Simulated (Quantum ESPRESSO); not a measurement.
# Energy and gap at +3 % biaxial strain: honeycomb MgO, 1 layer

Method. Quantum ESPRESSO 7.5 driven by ASE, PBE, GBRV ultrasoft, ESM (bc1); atomic heights clamped; cell area 9.431 Å² at zero strain.

| strain (%) | energy (meV a cell) | gap on the mesh (eV) |
| --- | --- | --- |
| −3 | 77.11 | 3.610 |
| −1.5 | 19.42 | 3.501 |
| 0 | 0.00 | 3.387 |
| +1.5 | 14.18 | 3.269 |

To predict: What are energy and gap at +3 %, and how stiff is the sheet?

By hand: About zero, E'' = (19.42 + 14.18 − 2 × 0.00)/1.5² = 14.93 meV per %² and E' = (14.18 − 19.42)/3 = −1.75 meV per %. With E = A K ε², where K = (C11 + C22)/2 + C12 (C11 + C12 for a hexagonal sheet), K = 14.93 × 10/(2 × 9.431) × 16.02 = 127 N/m. The parabola gives E(+3 %) = 0.00 + 3 × (−1.75) + 4.5 × 14.93 = 62.0 meV. Continuing the last slope, the gap is 2 × 3.269 − 3.387 = 3.151 eV.

What the calculation gave: E = 57.6 meV and the gap 3.146 eV. The parabola misses by +4.3 meV, too high, since bonds soften under tension. The gap's line misses by +0.005 eV.

**Limits.** Clamped heights stiffen sheets with several planes. Semilocal gap, no spin-orbit coupling.

The run (Quantum ESPRESSO, whole script of 5 runs, PBE, MgO, k-mesh 12×12×1, cutoff 40 Ry) took 81 s on 2 MPI ranks of Arm Neoverse V2, shared host.
